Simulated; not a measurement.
The electronic bands computed for Pb wire of staggered 4-rings.

Level of theory: DFT r2SCAN, plane waves, PAW; bands of a perfect wire at the PBE geometry. Settings: cutoff 500 eV, 1×1×12 k-mesh, smearing width 0.05 eV. Spin-orbit coupling is left out.

Electronic bands along the path, in eV, zero at the Fermi level:

| point | band 53 | band 54 | band 55 | band 56 | band 57 | band 58 | band 59 | band 60 |
| --- | --- | --- | --- | --- | --- | --- | --- | --- |
| Γ | -0.48 | -0.48 | -0.17 | -0.17 | 0.48 | 0.50 | 0.95 | 1.28 |
| halfway | -1.56 | -0.82 | -0.09 | -0.09 | 0.78 | 1.76 | 1.88 | 1.88 |
| Z | -0.94 | -0.94 | -0.90 | -0.90 | 1.78 | 1.78 | 1.80 | 1.80 |

Q: Describe the result.

An even count of 112 valence electrons could fill 56 bands, but bands overlap in energy here, so the system is a metal. Of the bands kept, 2 cross the Fermi level on this path.

The run (SCF and bands, r2SCAN, Pb, 8 atoms, k-mesh 1×1×12, cutoff 500 eV) took 21 s on 8 threads of Arm Neoverse V2, shared host.

[Hosts, paths, dates, database ids (printed as entryN), source tags and the programs' standing remarks are cut or masked in the printed files.]
